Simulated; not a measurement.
# Metal on semiconductor: SiC/Be2C/NbN

Is SiC/Be2C/NbN a contact for electrons or for holes? The semiconductor is SiC zinc blende(111), undoped, with its far face capped by hydrogen, and the metal is NbN rock salt(111), with Be2C fluorite(111) between them (whole trilayers). After relaxation the nearest pair at the metal is N–Be at 1.71 Å, along the normal. The common net has a side of 3.097 Å, which strains the semiconductor by +0.0 %, the layer between by +1.1 % and the metal by -0.9 %, against typed lattice constants near PBE's. The first steps treat the bulk crystals alone.

Calculated with an electronic-structure code; PBE DFT, plane waves, PAW files, in the first sound run; inputs show where later runs differ.

### Step 1. The starting structure

The structure is cubic, space group F-43m (No. 216). Conventional cell: a = 4.380 Å, b = 4.380 Å, c = 4.380 Å, α = 90.00°, β = 90.00°, γ = 90.00°. Nearest to Si lie 4 C at 1.90 Å. Nearest to C lie 4 Si at 1.90 Å. Farther neighbours are not listed.

### Step 2. Layer spacing of the electrode, electrode SiC zinc blende(111)

The electrode is held to the junction's net and relaxed along the normal; its spacing is used for the ideal lead layers.

Input file input.yaml:

```yaml
crystal:
  lattice:
    - [3.097, 0.0, 0.0]
    - [-1.5485, 2.6820806755, 0.0]
    - [0.0, 0.0, 7.5866014998]
  atoms:
    - { symbol: Si, position: [0.0, 0.0, 0.0] }
    - { symbol: C, position: [0.0, 0.0, 0.25] }
    - { symbol: Si, position: [0.3333333333, 0.6666666667, 0.3333333333] }
    - { symbol: C, position: [0.3333333333, 0.6666666667, 0.5833333333] }
    - { symbol: Si, position: [0.6666666667, 0.3333333333, 0.6666666667] }
    - { symbol: C, position: [0.6666666667, 0.3333333333, 0.9166666667] }
kpoints:
  mp_grid: { grid: [12, 12, 4] }
scf:
  occupations: { method: fermi_dirac, width: 0.1 }
  max_iter: 150
hamiltonian:
  xc: pbe
relax:
  f_tol: 0.01
  max_steps: 40
  cell: { fix: [a, b, angles] }
```

Launch:

```bash
> dft run input.yaml --threads 4 --pin off --max-ram 16384MiB --backend cpu --events-out ev --progress --plain --runs-dir out
```

Numbers of over 12 decimals in the logs are rounded to 6 here.

Log:

```text
Engine: dft, x86_64-unknown-linux-gnu
Pseudopotentials: kind: paw
Pseudopotential: Si, paw, valence charge 4, recommended cutoff 420 eV (normal), Si.paw
Pseudopotential: C, paw, valence charge 4, recommended cutoff 420 eV (normal), C.paw
Functional definition: PBE
  parameter kappa = 0.804
  parameter beta = 0.066725
  exchange = pbe_x(kappa = kappa, mu = beta*pi^2/3)
  correlation = pbe_c(beta = beta)
Crystal: 6 atoms, lattice volume = 63.017 Å³
Basis set: ecut = 420 eV, 1225 PW (Γ), exchange–correlation on 48×48×108 points (8 copies of the dense FFT grid, shifted against one another)
Bands: 18, of which v1, the nominal top of the filled ones, is band 12 counted from 1 (11 counted from 0)
Symmetry: 18 space group operations
Space group: R3m (ITA 160), of the structure as read, at distance tolerance 4.0e-5 Å
k-points: 69 of 576 (time reversal used)
Non-local potential: Si, projectors of the file, l = 0: 2, l = 1: 2, l = 2: 2
Non-local potential: C, projectors of the file, l = 0: 2, l = 1: 2, l = 2: 1
PAW form: soft (Blöchl's): semilocal exchange-correlation on the pseudo side does not see the compensation charge
PAW one-centre angular grid: Si, 110 points (default); XC on 64 Gauss nodes
PAW one-centre angular grid: C, 110 points (default); XC on 64 Gauss nodes
Initial density: superposition of atomic densities (neutral atoms: chi_scale 0, normalization atom), corrected by the library's trained network
Initial wavefunctions: pseudopotential atomic-orbital guess
Functional: x = pbe(κ = 0.804, μ = 0.219515), c = pbe(β = 0.066725)
SCF iter   1: F=—  HF=-2661.480582 eV  |F-HF|=—  |Δ(HF+E_count)|=         —  Δρ=2.38e-3  dr2=3.80e-3  ethr=1.77e-3  ⟨swp⟩=5.7  Hψ=7146  notcnv=0
preconditioner: auto → none  [insulator: Δε(μ)=1.348 eV  Ē_g=11.854 eV  σ=0.100 eV  W_gap=1.00  n_scr=4 (ndim 8)  ℏωp=22.9 eV  f_vac=0.000  D(μ)=0.00/eV (n_scr^D=0)  ε∞_Penn≈4.7]
SCF iter   2: F=—  HF=-2661.480515 eV  |F-HF|=—  |Δ(HF+E_count)|=   6.75e-5  Δρ=5.54e-4  dr2=5.85e-5  ethr=1.58e-5  ⟨swp⟩=2.3  Hψ=2588  notcnv=0
SCF iter   3: F=—  HF=-2661.480679 eV  |F-HF|=—  |Δ(HF+E_count)|=   1.64e-4  Δρ=2.58e-4  dr2=1.20e-5  ethr=2.44e-7  ⟨swp⟩=2.8  Hψ=1980  notcnv=0
iter 4 did not close the SCF: its close was put off for the readings that it lacked (scf_convergence_deferred on its scf_iter line)
SCF iter   4: F=-2661.480725 eV  HF=-2661.480725 eV  |F-HF|=1.88e-7  |Δ(HF+E_count)|=   4.61e-5  Δρ=1.36e-5  dr2=5.17e-8  ethr=5.01e-8  ⟨swp⟩=2.0  Hψ=1946  notcnv=0
iter 5 did not close the SCF: its close was put off for the readings that it lacked (scf_convergence_deferred on its scf_iter line)
SCF iter   5: F=-2661.480725 eV  HF=-2661.480725 eV  |F-HF|=7.41e-10  |Δ(HF+E_count)|=   2.12e-7  Δρ=1.49e-6  dr2=9.24e-10  ethr=2.16e-10  ⟨swp⟩=2.0  Hψ=1968  notcnv=0
SCF iter   6: F=-2661.480725 eV  HF=-2661.480725 eV  |F-HF|=2.86e-11  |Δ(HF+E_count)|=  8.76e-10  Δρ=2.40e-7  dr2=2.15e-11  ethr=3.85e-12  ⟨swp⟩=1.4  Hψ=3466  notcnv=0
SCF 1 converged in 6 iterations: F = -2661.480725 eV  dr2 = 2.15e-11
  greatest PAW one-centre occupation: 0.643 electrons in one spin orbital (limit 2), on the C atom at site 5 (counted from 0), in its partial waves of l = 0
relax step   1: F+E_penalty+E_count = -2661.48072521 eV  Δ(F+E_penalty+E_count) = +0.000e0 eV  max|allowed force component| = 6.019e-4 eV/Å  Δτ_max = 0.0000 Å  P = -0.028 GPa  Ω = 63.017 Å³  fix = [a, b, alpha, beta, gamma]  reactions: a -0.015, b -0.015 GPa  (6 SCF iters, dr2 threshold 1.00e-7 eV, accepted)
Crystal: 6 atoms, lattice volume = 63.013 Å³
Initial density: handed on by an earlier stage of this run
Initial wavefunctions: those handed on with the density
iter 1 solved again at ethr=1.37e-9 eV; its pass at ethr=3.10e-3 eV (dr2=3.29e-7 eV) is discarded
SCF iter   1: F=—  HF=-2661.480711 eV  |F-HF|=—  |Δ(HF+E_count)|=         —  Δρ=2.20e-5  dr2=3.34e-7  ethr=1.37e-9  ⟨swp⟩=2.6  Hψ=6856  notcnv=0
preconditioner: auto → none  [insulator: Δε(μ)=1.373 eV  Ē_g=11.864 eV  σ=0.100 eV  W_gap=1.00  n_scr=4 (ndim 8)  ℏωp=22.9 eV  f_vac=0.000  D(μ)=0.00/eV (n_scr^D=0)  ε∞_Penn≈4.7]
SCF iter   2: F=—  HF=-2661.480735 eV  |F-HF|=—  |Δ(HF+E_count)|=   2.39e-5  Δρ=5.92e-6  dr2=1.73e-8  ethr=1.37e-9  ⟨swp⟩=2.0  Hψ=2070  notcnv=0
iter 3 did not close the SCF: its close was put off for the readings that it lacked (scf_convergence_deferred on its scf_iter line)
SCF iter   3: F=-2661.480735 eV  HF=-2661.480735 eV  |F-HF|=8.55e-11  |Δ(HF+E_count)|=   4.46e-9  Δρ=1.91e-6  dr2=1.29e-9  ethr=7.19e-11  ⟨swp⟩=2.1  Hψ=2056  notcnv=0
iter 4 did not close the SCF: its close was put off for the readings that it lacked (scf_convergence_deferred on its scf_iter line)
SCF iter   4: F=-2661.480735 eV  HF=-2661.480735 eV  |F-HF|=1.64e-11  |Δ(HF+E_count)|=  4.00e-11  Δρ=3.09e-7  dr2=2.37e-11  ethr=5.39e-12  ⟨swp⟩=2.0  Hψ=2072  notcnv=0
iter 5 did not close the SCF: its close was put off for the readings that it lacked (scf_convergence_deferred on its scf_iter line)
SCF iter   5: F=-2661.480735 eV  HF=-2661.480735 eV  |F-HF|=9.09e-13  |Δ(HF+E_count)|=  1.96e-11  Δρ=2.92e-8  dr2=3.28e-13  ethr=1.00e-12  ⟨swp⟩=1.0  Hψ=1242  notcnv=0
iter 6 did not close the SCF: its close was put off for the readings that it lacked (scf_convergence_deferred on its scf_iter line)
SCF iter   6: F=-2661.480735 eV  HF=-2661.480735 eV  |F-HF|=1.36e-12  |Δ(HF+E_count)|=  1.36e-12  Δρ=5.76e-9  dr2=1.10e-14  ethr=1.00e-12  ⟨swp⟩=1.0  Hψ=1242  notcnv=0
SCF iter   7: F=-2661.480735 eV  HF=-2661.480735 eV  |F-HF|=9.09e-13  |Δ(HF+E_count)|=  4.55e-13  Δρ=1.24e-9  dr2=7.61e-16  ethr=1.00e-12  ⟨swp⟩=1.0  Hψ=2760  notcnv=0
SCF 2 converged in 7 iterations: F = -2661.480735 eV  dr2 = 7.61e-16
relax step   2: F+E_penalty+E_count = -2661.48073472 eV  Δ(F+E_penalty+E_count) = -9.504e-6 eV  max|allowed force component| = 1.022e-3 eV/Å  Δτ_max = 0.0000 Å  P = -0.011 GPa  Ω = 63.013 Å³  energy of the carried Pulay correction = +8.637e-6 eV  fix = [a, b, alpha, beta, gamma]  reactions: a -0.010, b -0.010 GPa  (7 SCF iters, dr2 threshold 7.10e-9 eV, accepted)
Initial wavefunctions: pseudopotential atomic-orbital guess (no wavefunctions were taken with the density)
iter 1 solved again at ethr=7.88e-8 eV; its pass at ethr=3.10e-3 eV (dr2=1.89e-5 eV) is discarded
SCF iter   1: F=—  HF=-2661.480711 eV  |F-HF|=—  |Δ(HF+E_count)|=         —  Δρ=4.10e-6  dr2=4.73e-9  ethr=7.88e-8  ⟨swp⟩=3.0  Hψ=10492  notcnv=0
eigensolver tolerance schedule: the retry pair's looser diagonalisation over-reported the residual by 3999.72 of it (diagonalisation noise at 0.11 of the residual, at the tolerance the schedule requests for it); recorded, not acted on — ethr = c·dr2/N_el stays at c = 1.0e-1
SCF iter   2: F=—  HF=-2661.480735 eV  |F-HF|=—  |Δ(HF+E_count)|=   2.39e-5  Δρ=2.24e-6  dr2=1.79e-9  ethr=1.97e-11  ⟨swp⟩=3.0  Hψ=2814  notcnv=0
SCF iter   3: F=—  HF=-2661.480735 eV  |F-HF|=—  |Δ(HF+E_count)|=  2.12e-10  Δρ=1.44e-6  dr2=6.54e-10  ethr=7.44e-12  ⟨swp⟩=1.0  Hψ=1242  notcnv=0
SCF iter   4: F=—  HF=-2661.480735 eV  |F-HF|=—  |Δ(HF+E_count)|=  4.32e-11  Δρ=9.20e-7  dr2=2.44e-10  ethr=2.72e-12  ⟨swp⟩=1.0  Hψ=1242  notcnv=0
SCF iter   5: F=—  HF=-2661.480735 eV  |F-HF|=—  |Δ(HF+E_count)|=  3.18e-12  Δρ=7.00e-7  dr2=1.37e-10  ethr=1.02e-12  ⟨swp⟩=1.0  Hψ=1242  notcnv=0
SCF iter   6: F=—  HF=-2661.480735 eV  |F-HF|=—  |Δ(HF+E_count)|=  1.36e-12  Δρ=5.38e-7  dr2=8.15e-11  ethr=1.00e-12  ⟨swp⟩=1.0  Hψ=1242  notcnv=0
iter 7 did not close the SCF: its close was put off for the readings that it lacked (scf_convergence_deferred on its scf_iter line)
SCF iter   7: F=-2661.480735 eV  HF=-2661.480735 eV  |F-HF|=3.18e-12  |Δ(HF+E_count)|=  1.82e-12  Δρ=2.87e-7  dr2=2.32e-11  ethr=1.00e-12  ⟨swp⟩=1.0  Hψ=1242  notcnv=0
iter 8 did not close the SCF: its close was put off for the readings that it lacked (scf_convergence_deferred on its scf_iter line)
SCF iter   8: F=-2661.480735 eV  HF=-2661.480735 eV  |F-HF|=1.36e-12  |Δ(HF+E_count)|=  9.09e-13  Δρ=1.05e-7  dr2=3.07e-12  ethr=1.00e-12  ⟨swp⟩=1.0  Hψ=1242  notcnv=0
iter 9 did not close the SCF: its close was put off for the readings that it lacked (scf_convergence_deferred on its scf_iter line)
SCF iter   9: F=-2661.480735 eV  HF=-2661.480735 eV  |F-HF|=9.09e-13  |Δ(HF+E_count)|=  9.09e-13  Δρ=3.65e-8  dr2=3.66e-13  ethr=1.00e-12  ⟨swp⟩=1.0  Hψ=1242  notcnv=0
iter 10 did not close the SCF: its close was put off for the readings that it lacked (scf_convergence_deferred on its scf_iter line)
SCF iter  10: F=-2661.480735 eV  HF=-2661.480735 eV  |F-HF|=1.82e-12  |Δ(HF+E_count)|=  1.82e-12  Δρ=3.81e-10  dr2=8.70e-17  ethr=1.00e-12  ⟨swp⟩=1.0  Hψ=1242  notcnv=0
SCF iter  11: F=-2661.480735 eV  HF=-2661.480735 eV  |F-HF|=2.27e-12  |Δ(HF+E_count)|=  2.73e-12  Δρ=4.02e-10  dr2=8.27e-17  ethr=1.00e-12  ⟨swp⟩=1.0  Hψ=2766  notcnv=0
SCF 3 converged in 11 iterations: F = -2661.480735 eV  dr2 = 8.27e-17
relax step   3: F+E_penalty+E_count = -2661.48073472 eV  Δ(F+E_penalty+E_count) = -4.547e-13 eV  max|allowed force component| = 1.022e-3 eV/Å  Δτ_max = 0.0000 Å  P = -0.012 GPa  Ω = 63.013 Å³  fix = [a, b, alpha, beta, gamma]  reactions: a -0.011, b -0.011 GPa  stress off target by 1.37e-2 GPa on what of the cell is left free  SCF on the basis re-selected at this cell (its energy is not comparable with the rows above)  (11 SCF iters)
basis re-selected at this cell: Δ(F+E_penalty+E_count) = -4.547e-13 eV, ΔP = -0.000 GPa vs the last step (what re-selecting the basis moved, of the pressure what is left beyond the Pulay correction that the steps carried, after the strain that the cell walked since its last selection, with what the two solves' SCF thresholds leave and, on support functions, any second-order correction that the steps lacked; it is no  [...]
SCF converged after 11 iterations
Free energy (F): -2661.480735 eV
Harris-Foulkes:  -2661.480735 eV  (|F-HF|=2.27e-12)
Internal energy: -2661.480680 eV  (E = F + TS)
E sigma→0 (E₀):  -2661.480708 eV
Entropy (-TS):   -0.000054 eV (-0.009 meV/atom)
Fermi energy:    10.071551 eV
--- Per-component energies (eV) ---
  E_band       = 82.509951
  E_kinetic    = 404.742827
  E_local      = -315.956988  (includes V_loc(G=0)·N_el)
  E_nonlocal   = 154.990211
  E_hartree    = 96.611039
  E_xc         = -315.708293
  E_vxc        = -327.066085  (∫ρ·V_xc dr)
  E_paw        = -1836.062422  (= ΣΔE_a)
  E_vpaw       = -27.422126  (= ΣTr[D̂ρ^β])
  E_aug_tail   = 0.000034  (compensation charges beyond the density's cutoff)
  E_ewald      = -850.097088
  E_smearing   = -0.000054  (= −TS)
  E_closure    = -0.000000  (closes the sum)
  Σ components = -2661.480735   (vs F -2661.480735, Δ=0.00e0)
--- Forces (eV/Å), atoms counted from 1 ---
  atom   1  Si    -0.00000000    -0.00000000     0.00102225
  atom   2  C      0.00000000     0.00000000    -0.00102213
  atom   3  Si     0.00000000    -0.00000000     0.00102225
  atom   4  C      0.00000000     0.00000000    -0.00102213
  atom   5  Si    -0.00000000    -0.00000000     0.00102225
  atom   6  C      0.00000000     0.00000000    -0.00102213
  max |Σ_I F_I| component: 3.53e-7 eV/Å
--- Stress (GPa, compression-positive) ---
       -0.010601      -0.000000       0.000000
       -0.000000      -0.010601       0.000000
        0.000000       0.000000      -0.013740
  P = ⅓ Tr σ = -0.0116 GPa (-0.116 kbar)
--- Relaxed structure (2 steps of the walk, 2 accepted, 1 SCFs on fresh bases) ---
  F+E_penalty+E_count = -2661.48073472 eV   max|allowed force component| = 1.022e-3 eV/Å   (the final SCF, on the basis selected at the relaxed cell)
  cell:  # Å, volume = 63.0125 Å³
    - [3.097000, 0, 0]
    - [-1.548500, 2.682081, 0]
    - [0, 0, 7.586017]
  atoms:
    - { symbol: Si, position: [0, 0, -3.8737420140314935e-6] }
    - { symbol: C, position: [0, 0, 0.250004] }
    - { symbol: Si, position: [0.333333, 0.666667, 0.333329] }
    - { symbol: C, position: [0.333333, 0.666667, 0.583337] }
    - { symbol: Si, position: [0.666667, 0.333333, 0.666663] }
    - { symbol: C, position: [0.666667, 0.333333, 0.916671] }
```

It took 5.2 s on 4 threads of Intel Xeon Platinum 8375C at 2.90GHz (Ice Lake), shared host; peak memory 0.5 GiB.

Little changed from the start: no atom moved by 0.005 Å and no cell edge by 0.1 %.

This step gave:

```yaml
free_energy: -2661.4807 eV
fermi_energy: 10.07 eV
pressure: -0.01165 GPa
```

### Step 3. The strained electrode, electrode NbN rock salt(111)

System of this step: NbN. It takes space group R-3m (No. 166, trigonal). The conventional cell has a = 3.097 Å, b = 3.097 Å, c = 7.704 Å, α = 90.00°, β = 90.00°, γ = 120.00°. Nearest to Nb lie 6 N at 2.20 Å. Nearest to N lie 6 Nb at 2.20 Å. Farther neighbours and most contacts between anions are not listed.

The electrode is held to the junction's net and relaxed along the normal; its spacing is used for the ideal lead layers.

input.yaml, the sections that differ from step 2:

```yaml
crystal:
  lattice:
    - [3.097, 0.0, 0.0]
    - [-1.5485, 2.6820806755, 0.0]
    - [0.0, 0.0, 7.7043809547]
  atoms:
    - { symbol: Nb, position: [0.0, 0.0, 0.0] }
    - { symbol: "N", position: [0.3333333333, 0.6666666667, 0.1666666667] }
    - { symbol: Nb, position: [0.6666666667, 0.3333333333, 0.3333333333] }
    - { symbol: "N", position: [0.0, 0.0, 0.5] }
    - { symbol: Nb, position: [0.3333333333, 0.6666666667, 0.6666666667] }
    - { symbol: "N", position: [0.6666666667, 0.3333333333, 0.8333333333] }
# kpoints, scf, hamiltonian, relax: as in step 2
```

Log:

```text
[...]
Crystal: 6 atoms, lattice volume = 63.996 Å³
Basis set: ecut = 420 eV, 1225 PW (Γ), exchange–correlation on 48×48×108 points (8 copies of the dense FFT grid, shifted against one another)
Bands: 33, of which v1, the nominal top of the filled ones, is band 27 counted from 1 (26 counted from 0)
Symmetry: 36 space group operations
[...]
k-points: 69 of 576
[...]
SCF iter   1: F=—  HF=-14814.661458 eV  |F-HF|=—  |Δ(HF+E_count)|=         —  Δρ=1.95e-3  dr2=9.11e-4  ethr=1.77e-3  ⟨swp⟩=5.2  Hψ=19979  notcnv=0  defer=17
automatic band count: the SCF goes on with 39 bands, as 33 were too few: the levels above may hold too much charge
[...]
SCF iter   2: F=—  HF=-14814.661060 eV  |F-HF|=—  |Δ(HF+E_count)|=   3.98e-4  Δρ=1.24e-3  dr2=4.95e-4  ethr=1.69e-6  ⟨swp⟩=2.0  Hψ=4697  notcnv=0  defer=15
[...]
SCF iter   6: F=-14814.661347 eV  HF=-14814.661347 eV  |F-HF|=5.24e-10  |Δ(HF+E_count)|=   2.78e-8  Δρ=2.29e-6  dr2=1.79e-9  ethr=1.78e-10  ⟨swp⟩=2.1  Hψ=8369  notcnv=0
SCF 1 converged in 6 iterations: F = -14814.661347 eV  dr2 = 1.79e-9
[...]
relax step   1: F+E_penalty+E_count = -14814.66134733 eV  Δ(F+E_penalty+E_count) = +0.000e0 eV  max|allowed force component| = 1.279e-26 eV/Å  Δτ_max = 0.0000 Å  P = +4.218 GPa  Ω = 63.996 Å³  fix = [a, b, alpha, beta, gamma]  reactions: a +5.296, b +5.296 GPa  (6 SCF iters, dr2 threshold 1.00e-7 eV, accepted)
Crystal: 6 atoms, lattice volume = 64.399 Å³
Basis set: ecut = 420 eV, 1249 PW (Γ), exchange–correlation on 48×48×108 points (8 copies of the dense FFT grid, shifted against one another)
Bands: 39, of which v1, the nominal top of the filled ones, is band 27 counted from 1 (26 counted from 0)
[...]
SCF iter   6: F=-14814.662059 eV  HF=-14814.662059 eV  |F-HF|=9.64e-11  |Δ(HF+E_count)|=  7.22e-10  Δρ=8.25e-7  dr2=3.03e-10  ethr=2.03e-11  ⟨swp⟩=1.1  Hψ=7205  notcnv=0
SCF 2 converged in 6 iterations: F = -14814.662059 eV  dr2 = 3.03e-10
relax step   2: F+E_penalty+E_count = -14814.66205913 eV  Δ(F+E_penalty+E_count) = -7.118e-4 eV  max|allowed force component| = 2.952e-26 eV/Å  Δτ_max = 0.0000 Å  P = +2.195 GPa  Ω = 64.399 Å³  energy of the carried Pulay correction = -1.064e-3 eV  fix = [a, b, alpha, beta, gamma]  reactions: a +3.607, b +3.607 GPa  (6 SCF iters, dr2 threshold 6.00e-7 eV, accepted)
Crystal: 6 atoms, lattice volume = 64.304 Å³
[...]
SCF iter   6: F=-14814.662496 eV  HF=-14814.662496 eV  |F-HF|=9.09e-12  |Δ(HF+E_count)|=  3.64e-11  Δρ=1.92e-7  dr2=1.58e-11  ethr=1.06e-12  ⟨swp⟩=1.0  Hψ=7238  notcnv=0
SCF 3 converged in 6 iterations: F = -14814.662496 eV  dr2 = 1.58e-11
relax step   3: F+E_penalty+E_count = -14814.66249555 eV  Δ(F+E_penalty+E_count) = -4.364e-4 eV  max|allowed force component| = 1.618e-27 eV/Å  Δτ_max = 0.0000 Å  P = +2.662 GPa  Ω = 64.304 Å³  energy of the carried Pulay correction = -8.158e-4 eV  fix = [a, b, alpha, beta, gamma]  reactions: a +3.998, b +3.998 GPa  (6 SCF iters, dr2 threshold 6.00e-7 eV, accepted)
[...]
SCF iter   8: F=-14814.663320 eV  HF=-14814.663320 eV  |F-HF|=3.64e-12  |Δ(HF+E_count)|=  9.09e-12  Δρ=3.00e-10  dr2=3.34e-17  ethr=1.00e-12  ⟨swp⟩=1.2  Hψ=5671  notcnv=0
SCF 4 converged in 8 iterations: F = -14814.663320 eV  dr2 = 3.34e-17
relax step   4: F+E_penalty+E_count = -14814.66331995 eV  Δ(F+E_penalty+E_count) = -8.244e-4 eV  max|allowed force component| = 2.364e-28 eV/Å  Δτ_max = 0.0000 Å  P = +2.682 GPa  Ω = 64.304 Å³  fix = [a, b, alpha, beta, gamma]  reactions: a +4.009, b +4.009 GPa  stress off target by 2.69e-2 GPa on what of the cell is left free  SCF on the basis re-selected at this cell (its energy is not comparable with the rows above)  (8 SCF iters)
[...]
SCF converged after 8 iterations
Free energy (F): -14814.663320 eV
[...]
Internal energy: -14814.564114 eV  (E = F + TS)
E sigma→0 (E₀):  -14814.613717 eV
Entropy (-TS):   -0.099206 eV (-16.534 meV/atom)
Fermi energy:    20.330230 eV
[...]
--- Stress (GPa, compression-positive) ---
        4.008975       0.000000       0.000000
       -0.000000       4.008975       0.000000
        0.000000       0.000000       0.026915
  P = ⅓ Tr σ = 2.6816 GPa (26.816 kbar)
--- Relaxed structure (3 steps of the walk, 3 accepted, 1 SCFs on fresh bases) ---
[...]
cell:  # Å, volume = 64.3045 Å³
    - [3.097000, 0, 0]
    - [-1.548500, 2.682081, 0]
    - [0, 0, 7.741554]
  atoms:
    - { symbol: Nb, position: [0, 0, 0] }
    - { symbol: N, position: [0.333333, 0.666667, 0.166667] }
    - { symbol: Nb, position: [0.666667, 0.333333, 0.333333] }
    - { symbol: N, position: [0, 0, 0.5] }
    - { symbol: Nb, position: [0.333333, 0.666667, 0.666667] }
    - { symbol: N, position: [0.666667, 0.333333, 0.833333] }
```

Elapsed: 5.6 s, on 4 threads; peak memory 0.54 GiB; 21 s of CPU time.

Step by step:

| step | energy less that of the first step (eV) | largest force component (eV/Å) | pressure (GPa) | volume (Å³) |
| --- | --- | --- | --- | --- |
| 1 | 0.0000 | 0.0000 | 4.22 | 64.00 |
| 2 | -0.0007 | 0.0000 | 2.20 | 64.40 |
| 3 | -0.0011 | 0.0000 | 2.66 | 64.30 |
| 4* | -0.0020 | 0.0000 | 2.68 | 64.30 |

Relaxation steps marked * repeat the geometry before them on a plane-wave basis chosen anew for their cell, so energy and pressure can jump there.

The run keeps the 36 symmetry operations that it works with, so distortions that break them were not tested.

| conventional cell, symmetrised | before | after | change |
| --- | --- | --- | --- |
| a (Å) | 3.097 | 3.097 | -0.0 % |
| b (Å) | 3.097 | 3.097 | -0.0 % |
| c (Å) | 7.704 | 7.742 | +0.5 % |
| volume (Å³/atom) | 10.67 | 10.72 | +0.5 % |

The relaxed structure:

```xyz
6
Lattice="3.0970 0.0000 0.0000 -1.5485 2.6821 0.0000 0.0000 0.0000 7.7416" Properties=species:S:1:pos:R:3 pbc="T T T"
Nb    0.0000    0.0000    0.0000
N     0.0000    1.7881    1.2903
Nb    1.5485    0.8940    2.5805
N     0.0000    0.0000    3.8708
Nb    0.0000    1.7881    5.1610
N     1.5485    0.8940    6.4513
```

Numbers from this step:

- free energy: -14814.6633 eV
- Fermi energy: 20.33 eV
- pressure: 2.682 GPa

The cell grew by 0.5 % in volume.

(Continued in part 2 of 5.)

[Logs are printed without paths, hosts, clocks, repeated set-up lines and the standing remarks that a program may print on its own settings, such as how far it seeks lower states.]

[Hosts, paths, dates, database ids (printed as entryN), source tags and the programs' standing remarks are cut or masked in the printed files.]
